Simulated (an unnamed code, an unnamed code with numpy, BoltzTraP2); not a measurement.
**KScSe2 (invented, chalcopyrite type): polar coupling, polarons and model mobilities**

Aim: how strongly do carriers in KScSe2 (invented, chalcopyrite type) couple to the lattice, and what mobility can be expected? The cell was relaxed beforehand at this level; its volume lies 26.7 % under that of the starting entry.

Method: DFT PBEsol, scalar-relativistic, plane waves, PAW, in the unnamed code.

### Step 1. Set-up

Symmetry: I-42d, No. 122, tetragonal system. Conventional cell: a = 7.373 Å, b = 7.373 Å, c = 9.482 Å, α = 90.00°, β = 90.00°, γ = 90.00°. K has 8 Se at 3.24 to 4.21 Å nearest. Sc has 4 Se at 2.54 Å nearest. Nearest to Se lie 2 Sc at 2.54 Å and 4 K at 3.24 to 4.21 Å. Farther neighbours and most contacts between anions are not listed.

### Step 2. Tighter thresholds

The runs that follow take small differences, which need a base closer to rest than an ordinary relaxation gives.

File input.yaml:

```yaml
crystal:
  lattice:
    - [-3.6865953172, 3.6865953172, 4.7411407901]
    - [3.6865953172, -3.6865953172, 4.7411407901]
    - [3.6865953172, 3.6865953172, -4.7411407901]
  atoms:
    - { symbol: K, position: [0.0, 0.0, 0.0] }
    - { symbol: K, position: [0.75, 0.25, 0.5] }
    - { symbol: Sc, position: [0.5, 0.5, 0.0] }
    - { symbol: Sc, position: [0.25, 0.75, 0.5] }
    - { symbol: Se, position: [0.375, 0.8004397757, -0.0745602243] }
    - { symbol: Se, position: [0.875, 0.4495602243, 0.0745602243] }
    - { symbol: Se, position: [0.1995602243, 0.125, 0.5745602243] }
    - { symbol: Se, position: [0.5504397757, 0.625, 0.4254397757] }
kpoints:
  mp_grid: { grid: [6, 6, 6] }
hamiltonian:
  xc: pbesol
scf:
  occupations: { method: fixed }
output:
  forces: true
  stress: true
  eigenvalues: true
relax:
  adjacent_minimum: "off"
  f_tol: 0.001
  max_steps: 60
  cell: { stress_tol: 0.01 }
```

The run is started by

```bash
> dft run input.yaml --threads 4 --pin off --max-ram 9216MiB --backend cpu --events-out ev --progress --plain --runs-dir out
```

Numbers of over 12 decimals in the logs are rounded to 6 here.

Log:

```text
Engine: dft, x86_64-unknown-linux-gnu
Pseudopotentials: kind: paw
Pseudopotential: K, paw, valence charge 9, recommended cutoff 420 eV (normal), K.paw
Pseudopotential: Sc, paw, valence charge 11, recommended cutoff 420 eV (normal), Sc.paw
Pseudopotential: Se, paw, valence charge 16, recommended cutoff 420 eV (normal), Se.paw
Functional definition: PBEsol
  exchange = pbesol_x
[...]
- [3.690034, -3.690034, 4.723591]
    - [3.690034, 3.690034, -4.723591]
  atoms:
    - { symbol: K, position: [0, 0, 0] }
    - { symbol: K, position: [0.75, 0.25, 0.5] }
    - { symbol: Sc, position: [0.5, 0.5, 0] }
    - { symbol: Sc, position: [0.25, 0.75, 0.5] }
    - { symbol: Se, position: [0.375, 0.800574, -0.074426] }
    - { symbol: Se, position: [0.875, 0.449426, 0.074426] }
    - { symbol: Se, position: [0.199426, 0.125000, 0.574426] }
    - { symbol: Se, position: [0.550574, 0.625, 0.425574] }
[key lines of the parts left out:]
SCF converged after 7 iterations
Free energy (F): -28963.037187 eV
Fermi energy:    3.985761 eV
P = ⅓ Tr σ = -0.0022 GPa (-0.022 kbar)
```

Run time: 14 s. Hardware: 4 threads of AMD EPYC 9R45, shared host; peak memory 0.96 GiB.

Relaxation path:

| step | energy less that of the first step (eV) | largest force component (eV/Å) | pressure (GPa) | volume (Å³) |
| --- | --- | --- | --- | --- |
| 1 | 0.0000 | 0.0012 | 0.00 | 257.75 |
| 2 | 0.0000 | 0.0001 | 0.00 | 257.68 |
| 3 | -0.0001 | 0.0000 | 0.00 | 257.27 |
| 4* | -0.0001 | 0.0000 | 0.00 | 257.27 |

Relaxation steps marked * repeat the geometry before them on a plane-wave basis chosen anew for their cell, so energy and pressure can jump there.

Forces are held to the 8 operations that the run works with; a distortion that breaks them can't arise in this run.

| conventional cell, symmetrised | before | after | change |
| --- | --- | --- | --- |
| a (Å) | 7.373 | 7.380 | +0.1 % |
| b (Å) | 7.373 | 7.380 | +0.1 % |
| c (Å) | 9.482 | 9.447 | -0.4 % |
| volume (Å³/atom) | 32.22 | 32.16 | -0.2 % |

Numbers from this step:

```
free energy                         : -28963.0372 eV
pressure                            : -0.002182 GPa
energy per atom                     : -3620.3796 eV
volume per atom                     : 32.16 Å³
VBM k                               : -0.5, -0.5, -0.5
CBM k                               : 0, 0, 0
gap on the ground-state mesh        : 2.559 eV
direct gap on the ground-state mesh : 2.795 eV
```

### Step 3. Effective masses

The curvature is taken from levels at small steps around each extremum, in 13 directions and at two step lengths.

File input.yaml:

```yaml
crystal:
  lattice:
    - [-3.6900335383, 3.6900335383, 4.7235909299]
    - [3.6900335383, -3.6900335383, 4.7235909299]
    - [3.6900335383, 3.6900335383, -4.7235909299]
  atoms:
    - { symbol: K, position: [0.0, 0.0, 0.0] }
    - { symbol: K, position: [0.75, 0.25, 0.5] }
    - { symbol: Sc, position: [0.5, 0.5, 0.0] }
    - { symbol: Sc, position: [0.25, 0.75, 0.5] }
    - { symbol: Se, position: [0.375, 0.8005741275, -0.0744258725] }
    - { symbol: Se, position: [0.875, 0.4494258725, 0.0744258725] }
    - { symbol: Se, position: [0.1994258725, 0.125, 0.5744258725] }
    - { symbol: Se, position: [0.5505741275, 0.625, 0.4255741275] }
kpoints:
  mp_grid: { grid: [6, 6, 6] }
hamiltonian:
  xc: pbesol
scf:
  occupations: { method: gaussian, width: 0.01 }
  n_extra_bands: 14
output:
  eigenvalues: true
  eigenstates:
    kpoints:
      - [0.0, 0.0, 0.0]
      - [-0.004698297, 0.004698297, 0.004698297]
      - [0.004698297, -0.004698297, 0.004698297]
      - [0.006014263, 0.006014263, -0.006014263]
      - [0.0, 0.0, 0.006644395]
      - [-0.006644395, 0.006644395, 0.0]
      - [0.000930529, 0.007574923, -0.000930529]
      - [-0.007574923, -0.000930529, 0.007574923]
      [... 151 more points cut here ...]
checkpoint:
  read: start.run
  write: ck
  compress: false
  write_wavefunctions: false
  write_every: 100000
```

Log:

```text
Warning: checkpoint.read: basis.xc_grid differs: saved 2, current 1 (points along each axis for each point of the dense box; where the key is left out runs that use forces, runs that use the stress, dielectric runs by a finite field, finite-displacement phonons, runs of phonons.displacement_patterns under a GGA or a meta-GGA, phonons by method: dfpt, dielectric runs by the response, runs on support functions, runs on [...]
[...]
--- Band table (eV; the first three rows and the last of 30) ---
  k-point 0: bands = [... 48 lower, 3.2498, 3.3108, 3.7500, 3.7500, 6.5450, 6.7090, 6.9961, 6.9961, ... 10 higher]
  k-point 1: bands = [... 48 lower, 3.2400, 3.3845, 3.6814, 3.8027, 6.6168, 6.7620, 6.9150, 6.9251, ... 10 higher]
  k-point 2: bands = [... 48 lower, 3.3664, 3.5492, 3.6297, 3.7634, 6.7894, 6.7899, 6.9237, 7.0983, ... 10 higher]
  k-point 29: bands = [... 48 lower, 3.5119, 3.5119, 3.9858, 3.9858, 6.8216, 6.8216, 7.1293, 7.1293, ... 10 higher]
[key lines of the parts left out:]
SCF converged after 3 iterations
Free energy (F): -28963.037204 eV
Fermi energy:    5.265373 eV
```

The job ended after 18 s (4 threads; peak memory 1.6 GiB; 71 s of CPU time).

Numbers from this step:

```yaml
energy_per_atom: -3620.3797 eV
gap: 2.556 eV
least_direct_gap_at_the_extrema: 2.795 eV
```

Principal masses from central differences at 0.008 and 0.03 1/Å; none where several bands meet, where no mass tensor could be fitted or where the gap at the point is too small for a parabola. Band extrema:

| band | point | k1 | k2 | k3 | valleys in the zone | degeneracy | E - E_VBM (eV) | direct gap there (eV) | m1 (m_e) | m2 (m_e) | m3 (m_e) | DOS mass of one valley (m_e) | conductivity mass (m_e) | non-parabolicity (1/eV) |
| --- | --- | --- | --- | --- | --- | --- | --- | --- | --- | --- | --- | --- | --- | --- |
| conduction | Γ | 0 | 0 | 0 | 1 | 1 | 2.556 | 2.795 | 1.57 | 1.81 | 1.81 | 1.73 | 1.72 | - |
| conduction | N | 0 | -0.5 | 0 | 4 | 1 | 2.692 | 2.91 | 1.31 | 1.7 | 3.81 | 2.04 | 1.86 | - |
| valence | (-0.59,-0.41,0.41) | 0.409 | -0.409 | 0.409 | 4 | 1 | 0 | 2.819 | 0.794 | 1.47 | 8.69 | 2.16 | 1.46 | - |

The refined gap is 2.556 eV, within a few meV of the value on the ground-state mesh.

### Step 4. Deformation potentials

Levels of different cells share no zero. Differences between bands need none; single edges are taken against the potential at the nuclei and a deep semicore band.

This step: DFT PBEsol, scalar-relativistic, plane waves, PAW (unnamed code with numpy post-processing).

This step gave:

```
modulus for uniform scaling (Voigt)     : 24.4 GPa
conduction volume potential             : 0.266 eV, from the deepest semicore band
valence volume potential                : 1.036 eV, from the deepest semicore band
longitudinal constants                  : 50.9, 50.9, 12.9 GPa, along x, y and z of the run's Cartesian frame, ions relaxed
effective acoustic potentials           : 0.98, 1.63 eV, electrons and holes, as the scattering model takes them: the volume part, with a shear part where a uniaxial potential or b and d were obtained; below cubic symmetry the r.m.s. over the strain directions that were run, each counted once
bulk modulus                            : 12.6 GPa
volume deformation potential of the gap : -0.769 eV, dE_gap/dlnV
pressure coefficient of the gap         : -243.6 meV/GPa
```

Central differences at +-0.005; hydro per unit volume strain; mean over a degenerate set; potential at the nuclei: smooth potential under a Gaussian of 0.2 Å, mean over atoms; neither reference gives absolute potentials. Deformation, by row:

| strain | band | point | kx (Å⁻¹) | ky (Å⁻¹) | kz (Å⁻¹) | dE/d(strain), from the electrostatic potential at the nuclei (eV) | the same from the deepest semicore band (eV) | lowest branch less the mean (eV) | highest branch less the mean (eV) |
| --- | --- | --- | --- | --- | --- | --- | --- | --- | --- |
| hydro | conduction | Γ | 0 | 0 | 0 | 0.173 | 0.266 | - | - |
| hydro | conduction | N | 0.426 | 0 | -0.333 | 1.23 | 1.324 | - | - |
| hydro | valence | (-0.59,-0.41,0.41) | 0 | 0.155 | -0.665 | 0.942 | 1.036 | - | - |
| xx | conduction | Γ | 0 | 0 | 0 | -0.545 | -0.279 | - | - |
| xx | conduction | N | 0.426 | 0 | -0.333 | 0.639 | 0.905 | - | - |
| xx | conduction | N | 0 | -0.426 | -0.333 | 1.66 | 1.926 | - | - |
| xx | valence | (-0.59,-0.41,0.41) | 0 | 0.155 | -0.665 | 1.578 | 1.844 | - | - |
| xx | valence | (-0.59,-0.41,0.41) | -0.155 | 0 | -0.665 | 2.003 | 2.269 | - | - |
| zz | conduction | Γ | 0 | 0 | 0 | 1.6 | 1.358 | - | - |
| zz | conduction | N | 0.426 | 0 | -0.333 | 1.381 | 1.139 | - | - |
| zz | valence | (-0.59,-0.41,0.41) | 0 | 0.155 | -0.665 | -0.763 | -1.005 | - | - |

One per cent more volume, by uniform scaling, moves the gap of 2.56 eV by -8 meV.

### Step 5. Linear response at Γ

Polar scattering is set by the two dielectric constants and the longitudinal optical modes, which linear response at the zone centre gives.

This step: DFT PBEsol, scalar-relativistic, plane waves, PAW (unnamed code).

input.yaml, the sections that differ from step 3:

```yaml
scf:
  occupations: { method: fixed }
output:
  eigenvalues: true
phonons:
  method: dfpt
  dielectric: true
  rigid_motions: translations
# crystal, kpoints, hamiltonian: as in step 3
# checkpoint: removed
```

Log:

```text
[...]
Crystal: 8 atoms, lattice volume = 257.272 Å³
Basis set: ecut = 420 eV, 5047 PW (Γ), exchange–correlation on 96×96×96 points (8 copies of the dense FFT grid, shifted against one another)
Bands: 63, of which v1, the nominal top of the filled ones, is band 52 counted from 1 (51 counted from 0)
Symmetry: 8 space group operations
k-points: 112 of 216 (irreducible under 1 space group operation, time reversal used)
[...]
ω (cm⁻¹)  modes    IR ((D/Å)²/amu)
[...]
optical modes at Γ + LO–TO along q̂ = [0.0000, 1.0000, 0.0000]:
      ω (cm⁻¹)  modes    IR ((D/Å)²/amu)
[...]
optical modes at Γ + LO–TO along q̂ = [0.0000, 0.0000, 1.0000]:
      ω (cm⁻¹)  modes    IR ((D/Å)²/amu)
[...]
240.64      1             0.0000
        271.44      2            28.8246
        280.12      1             9.5453
        287.82      2             6.9783
[key lines of the parts left out:]
SCF converged after 10 iterations
Free energy (F): -28963.037187 eV
Fermi energy:    3.985761 eV
```

Wall time 4.2 min (4 threads); peak memory 6.3 GiB.

Numbers from this step:

```
energy per atom : -3620.3796 eV
point group     : -42m
```

ε∞:

```
4.89 0.00 0.00
0.00 4.89 0.00
0.00 0.00 4.32
```

ε₀ (ions relaxed, fixed cell):

```
 8.20  0.00  0.00
 0.00  8.20  0.00
 0.00  0.00 13.40
```

Born charge (rows field, columns displacement) (e), principal values of the symmetric part by kind of site:

| atom | atoms with these values | low | middle | high | mean |
| --- | --- | --- | --- | --- | --- |
| K1 | 2 | 1.18 | 1.23 | 1.23 | 1.21 |
| Sc3 | 2 | 2.20 | 3.23 | 3.23 | 2.89 |
| Se5 | 4 | -3.50 | -1.60 | -1.04 | -2.05 |

In full for Sc3:

```
 3.23  0.83  0.00
-0.83  3.23  0.00
 0.00  0.00  2.20
```

Transverse modes. Infrared lines, with heights relative to the strongest:

| position (cm⁻¹) | label | IR intensity ((D/A)^2/amu), degenerate modes summed, relative |
| --- | --- | --- |
| 45 | E | 0.0 |
| 52 | B2 | 8.5 |
| 60 | B1 | 0.0 |
| 62 | A2 | 0.0 |
| 90 | B2 | 0.8 |
| 94 | E | 0.0 |
| 104 | B1 | 0.0 |
| 119 | E | 13 |
| 127 | E | 2.9 |
| 134 | A1 | 0.0 |
| 212 | A2 | 0.0 |
| 241 | B1 | 0.0 |
| 247 | B2 | 29 |
| 271 | E | 100 |
| 288 | E | 24 |

No LO-TO term; unit eigenvectors of the mass-weighted matrix. The modes at Γ (shares of kinetic energy by element, %):

| mode | frequency (cm⁻¹) | symmetry | K % | Sc % | Se % |
| --- | --- | --- | --- | --- | --- |
| 1 | 0.0 | - | 16 | 19 | 65 |
| 2 | 0.0 | - | 16 | 19 | 65 |
| 3 | 0.0 | - | 16 | 19 | 65 |
| 4 | 45.2 | E | 8 | 1 | 91 |
| 5 | 45.2 | E | 8 | 1 | 91 |
| 6 | 51.5 | B2 | 83 | 1 | 16 |
| 7 | 60.3 | B1 | 91 | 1 | 8 |
| 8 | 62.0 | A2 | 0 | 0 | 100 |
| 9 | 90.2 | B2 | 1 | 24 | 75 |
| 10 | 93.6 | E | 17 | 21 | 63 |
| 11 | 93.6 | E | 17 | 21 | 63 |
| 12 | 104.1 | B1 | 9 | 17 | 73 |
| 13 | 119.1 | E | 82 | 2 | 16 |
| 14 | 119.1 | E | 82 | 2 | 16 |
| 15 | 126.7 | E | 77 | 4 | 19 |
| 16 | 126.7 | E | 77 | 4 | 19 |
| 17 | 134.1 | A1 | 0 | 0 | 100 |
| 18 | 211.9 | A2 | 0 | 0 | 100 |
| 19 | 240.6 | B1 | 0 | 82 | 18 |
| 20 | 247.2 | B2 | 0 | 56 | 44 |
| 21 | 271.4 | E | 0 | 67 | 33 |
| 22 | 271.4 | E | 0 | 67 | 33 |
| 23 | 287.8 | E | 0 | 86 | 14 |
| 24 | 287.8 | E | 0 | 86 | 14 |

Displacements in mode 4 (45.2 cm⁻¹), the largest set to 1:
```
K1  -0.15 -0.50  0.00
K2   0.13  0.51  0.00
Sc3  0.12 -0.17  0.00
Sc4  0.19  0.08  0.00
Se5  0.44  0.15  0.28
Se6  0.44  0.15 -0.28
Se7 -0.53 -0.12  1.00
Se8 -0.53 -0.12 -1.00
```

Displacements in mode 18 (211.9 cm⁻¹), the largest set to 1:
```
K1   0.00  0.00  0.00
K2   0.00  0.00  0.00
Sc3  0.00  0.00  0.00
Sc4  0.00  0.00  0.00
Se5  0.00  1.00 -0.65
Se6  0.00 -1.00 -0.65
Se7  1.00  0.00  0.65
Se8 -1.00  0.00  0.65
```

The ions raise the dielectric constant from 4.70 to 9.93, as means over the axes. At Γ itself the modes leave out the LO-TO term; with it the longitudinal polar modes lie above their transverse partners.

### Step 6. Models fed with these numbers

The masses and dielectric data now enter closed formulas: Feynman's polaron for polar coupling.

This step: DFT PBEsol, scalar-relativistic, plane waves, PAW (unnamed code with numpy post-processing).

Isotropic Froehlich model, one effective LO mode; binding, v, w, mass and radius near 0 K, while the mobility takes v and w at 300 K. Polarons, by row:

| carrier | Froehlich alpha | alpha hw (meV) | Feynman binding energy (meV) | v | w | model mass v²/w² (band masses) | radius (Å) | Hellwarth mobility at 300 K (cm²/Vs) |
| --- | --- | --- | --- | --- | --- | --- | --- | --- |
| electron | 3.06 | 96.3 | 101 | 3.39 | 2.49 | 1.86 | 11.6 | 3.72 |
| hole | 3.43 | 108 | 114 | 3.48 | 2.42 | 2.06 | 9.68 | 3.57 |

Polar modes alone. Electron mobility, Hellwarth polaron against temperature:

| temperature (K) | electron mobility, Hellwarth polaron (cm²/Vs) |
| --- | --- |
| 100 | 22 |
| 150 | 8.59 |
| 200 | 5.56 |
| 300 | 3.72 |
| 400 | 3.06 |
| 500 | 2.72 |
| 700 | 2.34 |

Polar modes alone. The hole mobility, Hellwarth polaron by temperature:

| temperature (K) | hole mobility, Hellwarth polaron (cm²/Vs) |
| --- | --- |
| 100 | 20.8 |
| 150 | 8.14 |
| 200 | 5.28 |
| 300 | 3.57 |
| 400 | 2.97 |
| 500 | 2.66 |
| 700 | 2.32 |

Formulas: α = (e²/4πε₀ħ)(1/ε∞ − 1/ε₀)√(m/2ħω) with the density-of-states mass of one valley; Feynman's variational v and w at temperature (Ōsaka), with Hellwarth's mobility on the conductivity mass; acoustic rate ∝ D² kT g(E)/C; Brooks–Herring impurities; elastic rates added at each energy, and the polar term solved with its in-scattering on Rode's ladder of energies E ± ħω; hydrogenic level 13.6 eV · m/ε₀² on the conductivity mass.

The models took:

| Property | Result |
| --- | --- |
| masses from | DFT PBEsol, scalar-relativistic, plane waves, PAW  |
| coupling from | DFT PBEsol, scalar-relativistic, plane waves, PAW  |
| ε∞ | 4.701  |
| ε static | 9.934  |
| LO energy | 31.44 meV, effective (Hellwarth-Biaggio B) |
| longitudinal modulus | 38.2 GPa |
| potential reference | deepest semicore band  |
| electron DOS mass | 1.73 m_e, one valley and band |
| electron conductivity mass | 1.72 m_e |
| electron valleys or bands | 1  |
| hole DOS mass | 2.16 m_e, one valley and band |
| hole conductivity mass | 1.46 m_e |
| hole valleys or bands | 4  |

### Step 7. Outcome

| Property | Result |
| --- | --- |
| electron polaron | α = 3.06, binding 101 meV, Hellwarth mobility (polar modes) 3.72 cm²/Vs at 300 K |
| hole polaron | α = 3.43, binding 114 meV, Hellwarth mobility (polar modes) 3.57 cm²/Vs at 300 K |

**Reading.** Both carriers couple with intermediate strength, and form large polarons of raised mass. No relaxation-time mobility is given for the electron: its polar coupling is too strong for a scattering picture. No relaxation-time mobility is given for the hole: its polar coupling is too strong for a scattering picture. The continuum model cannot tell whether a carrier traps itself on a few atoms, as holes do in many halides and oxides. The pressure coefficient in the table follows from the strain along each axis, since pressure strains this cell unevenly. The masses differ strongly by direction, which one averaged mobility hides. These are closed-form models on parabolic, isotropic bands, good for trends. They leave out intervalley, optical deformation and piezoelectric scattering, so where polar coupling is weak the mobilities can be several times too high, for holes up to ten times. Semilocal functionals usually give gaps that are too small, and light masses that are too light along with them. Spin–orbit coupling is left out, which can shift and split bands of the heavier elements. The structure was built on a prototype and is not known to exist; its stability against other structures was not tested. Below cubic symmetry pressure strains the axes unequally, so the pressure coefficient is built from the potentials along the axes and differs from −a/B.

[Launcher and loader lines and one remark on files are left out of these logs.]

[Logs are printed without paths, hosts, clocks, repeated set-up lines and the standing remarks that a program may print on its own settings, such as how far it seeks lower states.]

[Hosts, paths, dates, database ids (printed as entryN), source tags and the programs' standing remarks are cut or masked in the printed files.]
